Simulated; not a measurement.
# LaP (model cell, started as wurtzite): phonon inputs changed

Wanted: the effect of changed and faulty phonon settings on LaP (model cell, started as wurtzite).

Program: an electronic-structure code. Level of theory: DFT PBE, scalar-relativistic, plane waves, PAW. Results are calculated unless marked as measured.

The structure was built from a prototype and need not be the compound's stable phase.

## Step 1: The structure

Symmetry: P6_3/mmc, No. 194, hexagonal system. Conventional cell: a = 5.079 Å, b = 5.079 Å, c = 6.016 Å, α = 90.00°, β = 90.00°, γ = 120.00°. La has 5 P at 2.93 to 3.01 Å nearest. Nearest to P lie 5 La at 2.93 to 3.01 Å. Farther neighbours are not listed.

Structure file:

```cif
data_structure
_symmetry_space_group_name_H-M 'P6_3/mmc'
_symmetry_Int_Tables_number 194
_cell_length_a 5.0788
_cell_length_b 5.0788
_cell_length_c 6.0162
_cell_angle_alpha 90.000
_cell_angle_beta 90.000
_cell_angle_gamma 120.000
_cell_volume 134.39
loop_
_atom_site_label
_atom_site_type_symbol
_atom_site_symmetry_multiplicity
_atom_site_Wyckoff_symbol
_atom_site_fract_x
_atom_site_fract_y
_atom_site_fract_z
_atom_site_occupancy
La1 La 2 d 0.33333 0.66667 0.75000 1
P1 P 2 c 0.33333 0.66667 0.25000 1
```

## Step 2: Modes at Γ

The cell comes from relaxations at this level that are not shown. The zone centre comes first: it holds the modes that light can see, as far as symmetry allows. No field response is asked.

File input.yaml:

```yaml
crystal:
  lattice:
    - [5.0788400602, 0.0, 0.0]
    - [-2.5394200301, 4.3984045139, 0.0]
    - [0.0, 0.0, 6.0161844536]
  atoms:
    - { symbol: La, position: [0.3333333333, 0.6666666667, -0.06249424] }
    - { symbol: La, position: [0.6666666667, 0.3333333333, 0.43750576] }
    - { symbol: P, position: [0.3333333333, 0.6666666667, 0.43749424] }
    - { symbol: P, position: [0.6666666667, 0.3333333333, 0.93749424] }
kpoints:
  mp_grid: { grid: [9, 9, 6] }
hamiltonian:
  xc: pbe
scf:
  occupations: { method: gaussian, width: 0.01 }
output:
  eigenvalues: true
phonons:
  method: dfpt
```

Started as:

```bash
> dft run input.yaml --threads 4 --pin off --max-ram 7168MiB --backend cpu --events-out ev --progress --plain --runs-dir out
```

Numbers of over 12 decimals in the logs are rounded to 6 here.

What it wrote:

```text
Warning: the atoms were moved onto the symmetric positions of the space group found under crystal.symmetry.tolerance 1.0e-5 (fractional; no operation is sought that the atoms, as they stand in a round, miss by more than twice it, and no atom is moved by as much as it), and the run uses the moved positions. Before a round's move an operation carried an atom to 6.93e-5 Å from where it should land, the largest such dist [...]
zone centre: on kpoints.mp_grid the ground state, and the responses unless they are solved on pairs of k-points, stand on 100 of the mesh's 486 k-points, reduced under 4 symmetry operations, with k and −k counted as one. Each operation leaves every solved displacement unchanged or reverses it
Engine: dft, aarch64-unknown-linux-gnu
Pseudopotentials: kind: paw
Pseudopotential: La, paw, valence charge 11, recommended cutoff 420 eV (normal), La.paw
Pseudopotential: P, paw, valence charge 5, recommended cutoff 420 eV (normal), P.paw
Functional definition: PBE
  parameter kappa = 0.804
  parameter beta = 0.066725
  exchange = pbe_x(kappa = kappa, mu = beta*pi^2/3)
  correlation = pbe_c(beta = beta)
Crystal: 4 atoms, lattice volume = 134.394 Å³
Basis set: ecut = 420 eV, 2631 PW (Γ), exchange–correlation on 72×72×96 points (8 copies of the dense FFT grid, shifted against one another)
Bands: 20, of which v1, the nominal top of the filled ones, is band 16 counted from 1 (15 counted from 0)
Symmetry: 24 space group operations
k-points: 100 of 486 (irreducible under 4 space group operations, time reversal used)
Non-local potential: La, projectors of the file, l = 0: 3, l = 1: 2, l = 2: 2, l = 3: 3
Non-local potential: P, projectors of the file, l = 0: 2, l = 1: 2, l = 2: 2
PAW form: soft (Blöchl's): semilocal exchange-correlation on the pseudo side does not see the compensation charge
PAW one-centre angular grid: La, 590 points (default); XC on 64 Gauss nodes
PAW one-centre angular grid: P, 110 points (default); XC on 64 Gauss nodes
Initial density: superposition of atomic densities (neutral atoms: chi_scale 0, normalization atom), corrected by the library's trained network
Initial wavefunctions: pseudopotential atomic-orbital guess
Functional: x = pbe(κ = 0.804, μ = 0.219515), c = pbe(β = 0.066725)
SCF iter   1: F=—  HF=-14017.045858 eV  |F-HF|=—  |Δ(HF+E_count)|=         —  Δρ=1.58e-3  dr2=1.76e-3  ethr=1.77e-3  ⟨swp⟩=8.2  Hψ=11842  notcnv=0
preconditioner: auto → Resta (q_TF=auto, 2.148 Å⁻¹)  ε∞=3.6  [insulator: Δε(μ)=0.246 eV  Ē_g=10.481 eV  σ=0.010 eV  W_gap=1.00  n_scr=22 (ndim 8)  ℏωp=16.9 eV  f_vac=0.045  D(μ)=0.00/eV (n_scr^D=0)  ε∞_Penn≈3.6]
SCF iter   2: F=—  HF=-14017.046298 eV  |F-HF|=—  |Δ(HF+E_count)|=   4.40e-4  Δρ=8.55e-4  dr2=4.89e-4  ethr=5.50e-6  ⟨swp⟩=5.7  Hψ=6004  notcnv=0
SCF iter   3: F=—  HF=-14017.047551 eV  |F-HF|=—  |Δ(HF+E_count)|=   1.25e-3  Δρ=2.23e-4  dr2=5.79e-5  ethr=1.53e-6  ⟨swp⟩=2.9  Hψ=3413  notcnv=0
SCF iter   4: F=—  HF=-14017.047710 eV  |F-HF|=—  |Δ(HF+E_count)|=   1.58e-4  Δρ=6.40e-5  dr2=4.12e-6  ethr=1.81e-7  ⟨swp⟩=3.0  Hψ=4237  notcnv=0
SCF iter   5: F=—  HF=-14017.047729 eV  |F-HF|=—  |Δ(HF+E_count)|=   1.97e-5  Δρ=1.41e-5  dr2=3.81e-7  ethr=1.29e-8  ⟨swp⟩=2.5  Hψ=3369  notcnv=0
SCF iter   6: F=—  HF=-14017.047731 eV  |F-HF|=—  |Δ(HF+E_count)|=   1.78e-6  Δρ=4.67e-6  dr2=6.11e-8  ethr=1.19e-9  ⟨swp⟩=3.0  Hψ=3793  notcnv=0
SCF iter   7: F=—  HF=-14017.047731 eV  |F-HF|=—  |Δ(HF+E_count)|=   9.13e-8  Δρ=1.50e-6  dr2=4.61e-9  ethr=1.91e-10  ⟨swp⟩=2.1  Hψ=2826  notcnv=0
SCF iter   8: F=—  HF=-14017.047731 eV  |F-HF|=—  |Δ(HF+E_count)|=   1.97e-9  Δρ=2.43e-7  dr2=6.43e-11  ethr=1.44e-11  ⟨swp⟩=2.4  Hψ=3288  notcnv=0
SCF iter   9: F=-14017.047731 eV  HF=-14017.047731 eV  |F-HF|=7.28e-12  |Δ(HF+E_count)|=  5.46e-11  Δρ=4.52e-8  dr2=3.52e-12  ethr=1.00e-12  ⟨swp⟩=9.8  Hψ=12750  notcnv=0
SCF 1 converged in 9 iterations: F = -14017.047731 eV  dr2 = 3.52e-12
  greatest PAW one-centre occupation: 0.972 electrons in one spin orbital (limit 2), on the La atom at site 1 (counted from 0), in its partial waves of l = 0
DFPT response loops at Γ: preconditioner auto → Resta (q_TF=auto, 2.148 Å⁻¹)  ε∞=15.8 (no band partly filled); β = 1.00, the filter's whole step (`scf.mixing.beta` (0.50) is not read by the response loops at its default; to damp them type it under 1.00, their step now; it binds the ground state too); Broyden in place of MSR1
SCF converged after 9 iterations
Free energy (F): -14017.047731 eV
Harris-Foulkes:  -14017.047731 eV  (|F-HF|=7.28e-12)
Internal energy: -14017.047731 eV  (E = F + TS)
E sigma→0 (E₀):  -14017.047731 eV
Fermi energy:    6.925945 eV
--- Per-component energies (eV) ---
  E_band       = -151.597273
  E_kinetic    = 521.591993
  E_local      = -1107.088426  (includes V_loc(G=0)·N_el)
  E_nonlocal   = 259.742189
  E_hartree    = 366.412672
  E_xc         = -401.087510
  E_vxc        = -415.605626  (∫ρ·V_xc dr)
  E_paw        = -11972.132454  (= ΣΔE_a)
  E_vpaw       = -143.062765  (= ΣTr[D̂ρ^β])
  E_aug_tail   = 0.000006  (compensation charges beyond the density's cutoff)
  E_ewald      = -1684.486202
  E_smearing   = -0.000000  (= −TS)
  E_closure    = -0.000000  (closes the sum)
  Σ components = -14017.047731   (vs F -14017.047731, Δ=0.00e0)
--- Band table (eV; the first three rows and the last of 100) ---
  k-point 0: bands = [... 12 lower, 5.3143, 5.3143, 6.0569, 6.8053, 8.0899, 8.0899, 8.4408, 9.1692]
  k-point 1: bands = [... 12 lower, 5.2563, 5.2563, 5.6948, 6.1830, 8.3046, 8.3046, 8.5099, 9.1854]
  k-point 2: bands = [... 12 lower, 5.0675, 5.1349, 5.1349, 5.2631, 8.6950, 8.7555, 8.7555, 9.1366]
  k-point 99: bands = [... 12 lower, 5.3507, 5.3507, 5.7253, 5.7253, 8.6972, 8.6972, 9.0321, 9.0321]
--- Phonons (Γ-DFPT): 4 representative perturbations + reference, on 100 of 486 k-points (Σ response iterations 12) ---
  k mesh reduced under 4 symmetry operations, with k and −k counted as one. Each operation leaves every solved displacement unchanged or reverses it
  ASR residual: 3.974e-5 → 0.000e0 eV/Å²; symmetrization residual: 1.574e-6 eV/Å²
  ASR residual per site (eV/Å²): 3.97e-5 3.97e-5 3.57e-5 3.57e-5
  Γ frequencies (cm⁻¹): 0.00 0.00 0.00 87.36 87.36 121.77 142.73 195.39 210.23 210.23 215.76 215.76
  non-analytic LO–TO correction: not included (Born effective charges unavailable; polar crystals: no LO–TO splitting at Γ)
```

The job ended after 40 s (4 threads of Arm Neoverse V1, shared host; peak memory 1.5 GiB).

Reading the cycles: dr2 is the Hartree energy of the density residual (eV), the measure of convergence; HF is the Harris–Foulkes estimate of the energy, which meets the free energy F at convergence.

Numbers from this step:

```yaml
gap_on_the_k_mesh: 0.2415 eV
volume_per_atom: 33.60 Å³
sum_rule_residual_before_enforcement: 3.97e-5 eV/Å²
point_group: 6/mmm
highest_optical_mode_at_the_zone_centre_no_lo_to_term: 215.8 cm⁻¹
lowest_optical_zone_centre_mode: 87.36 cm⁻¹
```

Without the LO-TO term. Patterns of degenerate modes are one choice out of their space. The modes at Γ (shares of kinetic energy by element, %):

```csv
mode,frequency (cm⁻¹),symmetry,La %,P %
1,0.0,acoustic,82,18
2,0.0,acoustic,82,18
3,0.0,acoustic,82,18
4,87.4,E2g,85,15
5,87.4,E2g,85,15
6,121.8,B1g,95,5
7,142.7,A2u,18,82
8,195.4,B1g,5,95
9,210.2,E2g,15,85
10,210.2,E2g,15,85
11,215.8,E1u,18,82
12,215.8,E1u,18,82
```

Displacements in mode 4 (87.4 cm⁻¹), the largest set to 1:
```
La1  0.00  1.00  0.00
La2  0.00 -1.00  0.00
P3   0.00 -0.88  0.00
P4   0.00  0.88  0.00
```

Displacements in mode 7 (142.7 cm⁻¹), the largest set to 1:
```
La1  0.00  0.00 -0.22
La2  0.00  0.00 -0.22
P3   0.00  0.00  1.00
P4   0.00  0.00  1.00
```

Before it was imposed, the acoustic sum rule was missed by 4.0e-5 eV/Å². Small misses are needed for a sound result but don't prove that mesh and cutoff are converged. The lowest optical mode is real, 87.4 cm⁻¹.

## Step 3: The dispersion

Stability and thermal properties need the whole zone. Linear response on a 3×3×2 q mesh gives force constants as far as a supercell of that size would.

input.yaml: that of step 2 with these lines changed.

```diff
@@ -20 +20,9 @@
   method: dfpt
+  qmesh: [3, 3, 2]
+  temperatures: { t_max: 1000, t_step: 50 }
+  qpath:
+    path:
+      - [[0.0, 0.0, 0.0], [0.5, 0.0, 0.0], [0.33333333, 0.33333333, 0.0], [0.0, 0.0, 0.0], [0.0, 0.0, 0.5], [0.5, 0.0, 0.5], [0.33333333, 0.33333333, 0.5], [0.0, 0.0, 0.5]]
+      - [[0.5, 0.0, 0.5], [0.5, 0.0, 0.0]]
+      - [[0.33333333, 0.33333333, 0.5], [0.33333333, 0.33333333, 0.0]]
+    npoints: 10
```

What it wrote:

```text
[...]
Warning: phonons: the dynamical matrix that this run interpolates holds no multipole term above the dipole-dipole one, and a site of this crystal is no centre of inversion, so its interpolated transverse optical and acoustic branches and sound speeds can stay off near Gamma, and the density of states and the thermodynamics with them. What a run solves at a wave vector of phonons.qpoints, Gamma apart, where the deck admits one, is free of this, and under fd what a larger phonons.supercell samples
[...]
Crystal: 4 atoms, lattice volume = 134.394 Å³
Basis set: ecut = 420 eV, 2631 PW (Γ), exchange–correlation on 72×72×96 points (8 copies of the dense FFT grid, shifted against one another)
Bands: 20, of which v1, the nominal top of the filled ones, is band 16 counted from 1 (15 counted from 0)
Symmetry: 24 space group operations
k-points: 48 of 486
[...]
SCF iter   1: F=—  HF=-14017.045856 eV  |F-HF|=—  |Δ(HF+E_count)|=         —  Δρ=1.58e-3  dr2=1.76e-3  ethr=1.77e-3  ⟨swp⟩=8.1  Hψ=5593  notcnv=0
[...]
SCF iter   9: F=-14017.047731 eV  HF=-14017.047731 eV  |F-HF|=1.46e-11  |Δ(HF+E_count)|=  5.46e-11  Δρ=4.37e-8  dr2=3.10e-12  ethr=1.00e-12  ⟨swp⟩=9.6  Hψ=6098  notcnv=0
SCF 1 converged in 9 iterations: F = -14017.047731 eV  dr2 = 3.10e-12
[...]
iter 1 solved again at ethr=1.48e-7 eV; its pass at ethr=3.10e-3 eV (dr2=4.74e-5 eV) is discarded
SCF iter   1: F=—  HF=-14017.047731 eV  |F-HF|=—  |Δ(HF+E_count)|=         —  Δρ=4.55e-7  dr2=1.46e-10  ethr=1.48e-7  ⟨swp⟩=5.4  Hψ=9016  notcnv=0
eigensolver tolerance schedule: the retry pair's looser diagonalisation over-reported the residual by 325103.01 of it (diagonalisation noise at an unbounded share of the residual, at the tolerance the schedule requests for it); recorded, not acted on — ethr = c·dr2/N_el stays at c = 1.0e-1
[...]
SCF iter   2: F=—  HF=-14017.047731 eV  |F-HF|=—  |Δ(HF+E_count)|=   3.04e-7  Δρ=2.48e-7  dr2=7.08e-11  ethr=1.00e-12  ⟨swp⟩=4.6  Hψ=3341  notcnv=0
[...]
SCF iter   4: F=-14017.047731 eV  HF=-14017.047731 eV  |F-HF|=0.00e0  |Δ(HF+E_count)|=  7.28e-12  Δρ=6.44e-8  dr2=2.15e-12  ethr=1.00e-12  ⟨swp⟩=6.1  Hψ=3076  notcnv=0
SCF 2 converged in 4 iterations: F = -14017.047731 eV  dr2 = 2.15e-12
k-points: 140 of 486 (irreducible under 2 space group operations, time reversal used)
[...]
SCF iter   3: F=-14017.047731 eV  HF=-14017.047731 eV  |F-HF|=1.27e-11  |Δ(HF+E_count)|=  1.82e-11  Δρ=1.56e-7  dr2=2.96e-11  ethr=1.00e-12  ⟨swp⟩=1.1  Hψ=6207  notcnv=0
SCF 3 converged in 3 iterations: F = -14017.047731 eV  dr2 = 2.96e-11
NSCF: frozen V_eff on 7 k-points
[...]
── the response to a field inside a basis, on 10×10×10 k-points: an SCF that follows is theirs, and a resumed run solves both again ──
Bands: 17, of which v1, the nominal top of the filled ones, is band 16 counted from 1 (15 counted from 0)
k-points: 150
[...]
Eigensolver: Dense (150 Hₖ)
SCF iter   1: F=—  HF=-14017.043028 eV  |F-HF|=—  |Δ(HF+E_count)|=         —  Δρ=4.70e-5  dr2=2.04e-6  ethr=1.00e-1
[...]
SCF iter   3: F=-14017.043029 eV  HF=-14017.043029 eV  |F-HF|=3.77e-8  |Δ(HF+E_count)|=   5.23e-7  Δρ=5.88e-6  dr2=3.22e-8  ethr=1.00e-9
SCF 1 converged in 3 iterations: F = -14017.043029 eV  dr2 = 3.22e-8
[...]
WARN: eigensolver did not converge in 6 slots of this pass, the one above among them; of largest residual over every band (k=46): 1 band(s) unlocked (lowest unlocked band 19, counted from 0; max residual 1.50e-3 eV among the unlocked bands, 1.50e-3 eV over every band); of lowest unlocked band (k=17): band 19
[...]
DFPT response loops at q = (0, 0, 0) (fractional): preconditioner auto → Resta (q_TF=auto, 2.148 Å⁻¹)  ε∞=15.8 (no band partly filled); β = 1.00, the filter's whole step (`scf.mixing.beta` (0.50) is not read by the response loops at its default; to damp them type it under 1.00, their step now; it binds the ground state too); Broyden in place of MSR1
[...]
SCF converged after 9 iterations
Free energy (F): -14017.047731 eV
[...]
Internal energy: -14017.047731 eV  (E = F + TS)
E sigma→0 (E₀):  -14017.047731 eV
Fermi energy:    6.925945 eV
[...]
--- Band table (eV; the first three rows and the last of 48) ---
  k-point 0: bands = [... 12 lower, 5.3143, 5.3143, 6.0569, 6.8053, 8.0899, 8.0899, 8.4408, 9.1692]
  k-point 1: bands = [... 12 lower, 5.2563, 5.2563, 5.6948, 6.1830, 8.3046, 8.3046, 8.5099, 9.1854]
  k-point 2: bands = [... 12 lower, 5.0675, 5.1349, 5.1349, 5.2631, 8.6950, 8.7555, 8.7555, 9.1366]
  k-point 47: bands = [... 12 lower, 5.4660, 5.4660, 5.8419, 5.8419, 8.2873, 8.2873, 8.9879, 8.9879]
--- Phonons (Γ-DFPT): 4 representative perturbations + reference (Σ response iterations 12) ---
  ASR residual: 3.125e-5 → 0.000e0 eV/Å²; symmetrization residual: 1.579e-6 eV/Å²
  ASR residual per site (eV/Å²): 2.86e-5 2.86e-5 3.12e-5 3.12e-5
[...]
Unit cell's response to a homogeneous field: 3 representative field directions (Σ response iterations 15)
  ε∞ (high-frequency dielectric tensor):
        8.388190    -0.000000     0.000000
        0.000000     8.388190     0.000000
        0.000000     0.000000    15.349642
  ε⁰ (static dielectric tensor): not given — the deck does not say what the cell's rigid motions are, and on a molecule in a box or a wire the rigid rotations would enter the sum over the modes at Γ. For a crystal or a slab, whose only rigid motions are the translations, set phonons.rigid_motions: translations.
  Born effective charges Z* (e; rows j = field, columns β = displacement):
    site 0:
         3.30057    0.00000    0.00000
         0.00000    3.30057    0.00000
         0.00000    0.00000    5.24127
    site 1:
         3.30057    0.00000    0.00000
         0.00000    3.30057    0.00000
         0.00000    0.00000    5.24127
    site 2:
        -3.30057   -0.00000    0.00000
         0.00000   -3.30057    0.00000
         0.00000    0.00000   -5.24127
    site 3:
        -3.30057   -0.00000    0.00000
        -0.00000   -3.30057    0.00000
         0.00000    0.00000   -5.24127
  Z* charge neutrality: 8.528e-3 e pre-enforcement
  solved inside a basis spanned on the 9×9×6 k-mesh, on 10×10×10 k-points transformed towards the longest dipole: ε∞ is read to err by 6.7e-2, Z* by 4.2e-2 e; Z* is corrected for what the basis lacks
  optical modes at Γ without the LO–TO term, one row a degenerate level:
      ω (cm⁻¹)  modes    IR ((D/Å)²/amu)
         87.36      2             0.0000
        121.77      1             0.0000
        142.73      1            50.0487
        195.39      1             0.0000
        210.23      2             0.0000
        215.76      2            39.6942
  optical modes at Γ + LO–TO along q̂ = [1.0000, 0.0000, 0.0000]:
      ω (cm⁻¹)  modes    IR ((D/Å)²/amu)
         87.36      2             0.0000
        121.77      1             0.0000
        142.73      1            50.0487
        195.39      1             0.0000
        210.23      2             0.0000
        215.76      1            19.8471
        290.01      1            19.8471
  optical modes at Γ + LO–TO along q̂ = [0.0000, 1.0000, 0.0000]:
      ω (cm⁻¹)  modes    IR ((D/Å)²/amu)
         87.36      2             0.0000
        121.77      1             0.0000
        142.73      1            50.0487
        195.39      1             0.0000
        210.23      2             0.0000
        215.76      1            19.8471
        290.01      1            19.8471
  optical modes at Γ + LO–TO along q̂ = [0.0000, 0.0000, 1.0000]:
      ω (cm⁻¹)  modes    IR ((D/Å)²/amu)
         87.36      2             0.0000
        121.77      1             0.0000
        195.39      1             0.0000
        210.23      2             0.0000
        215.76      2            39.6942
        268.55      1            50.0487
--- Phonons (arbitrary-q DFPT): 6 irreducible q on the 3×3×2 mesh ---
  q = [0.0000, 0.0000, 0.0000] (star 1, of the zone-centre solve; hermiticity 5.75e-7, symmetrization 3.17e-13): -0.00 -0.00 0.00 87.36 87.36 121.77 142.73 195.39 210.23 210.23 215.76 215.76
  q = [0.0000, 0.0000, -0.5000] (star 1, 4 solved perturbations in 296 linear systems a pass and spin channel, the states on 100 of 486 k-point pairs; hermiticity 1.68e-7, symmetrization 3.49e-11): 59.80 59.80 59.80 59.80 120.94 120.94 218.47 218.47 218.47 218.47 250.95 250.95
  q = [0.0000, 0.3333, 0.0000] (star 6, 6 solved perturbations on 180 of 486 k-point pairs; hermiticity 3.93e-7, symmetrization 9.92e-11): 18.54 57.11 93.16 96.51 108.68 123.78 179.03 195.98 199.68 206.61 228.93 269.87
[...]
sum rule: each row above includes the acoustic sum rule's correction from the zone centre's row sums; it moved no ω² by more than (0.52 cm⁻¹)²
  mesh force constants: q→R imaginary residual 0.00e0; ASR residual 3.125e-5 → 0.000e0 eV/Å²; symmetrization residual 6.217e-15 eV/Å²
  interpolated dispersion: 94 rows × 12 modes
  density of states and harmonic sums: on the 15×15×10 q-mesh, interpolated from the force constants of a 3×3×2 supercell (with the dipole–dipole term)
  largest difference from the sums on the solved wave vectors: F 3.02e-2 eV, S 4.38e-5 and C_V 1.35e-5 eV/K
  zero-point energy: 0.115872 eV/cell   skipped modes (ω ≤ 0): 6, of them read as no rigid motion or as one in doubt: 3 (8.000e-3 modes/cell left out, lowest -3.07 cm⁻¹)   left out of the sums: 7.78e-4 of the cell's modes: C_V's classical limit lies that fraction below 3 k_B per atom; for a crystal, a wire or a layer, F and S can be off by more, and a phonons.interpolated_qmesh denser along its periods is the remedy for the sampling
```

Run time: 7.1 min. Hardware: 4 threads; peak memory 2.3 GiB.

Numbers from this step:

```
sum-rule residual before enforcement                    : 3.12e-5 eV/Å²
lowest frequency on the path                            : -3.322 cm⁻¹
highest frequency on the path or at a solved wavevector : 290 cm⁻¹
lowest mode on the q mesh (acoustic modes at Γ apart)   : 18.54 cm⁻¹
```

Frequencies (cm⁻¹) solved at each irreducible wavevector; negative means imaginary. Frequencies by wavevector, by row:

```csv
q in reciprocal lattice units,star,mode 1,mode 2,mode 3,mode 4,mode 10,mode 11,mode 12
0 0 0,1,0,0,0,87.4,210.2,215.8,215.8
0 0 -0.5,1,59.8,59.8,59.8,59.8,218.5,250.9,250.9
0 0.3333 0,6,18.5,57.1,93.2,96.5,206.6,228.9,269.9
0 0.3333 -0.5,6,69,69,86.2,86.2,211.3,264.8,264.8
0.3333 0.3333 0,2,51.5,86.9,86.9,117.8,210.3,244.3,244.3
0.3333 0.3333 -0.5,2,87.8,87.8,92.1,92.1,208.7,262.1,262.1
```

Symmetry leaves 6 wavevectors to solve. The lowest mode among them, the acoustic zeros apart, lies at q = (0, 0.333, 0) and is real, 18.5 cm⁻¹.

(Part 1 of 2 ends here.)

[Logs are printed without paths, hosts, clocks, repeated set-up lines and the standing remarks that a program may print on its own settings, such as how far it seeks lower states.]

[Hosts, paths, dates, database ids (printed as entryN), source tags and the programs' standing remarks are cut or masked in the printed files.]
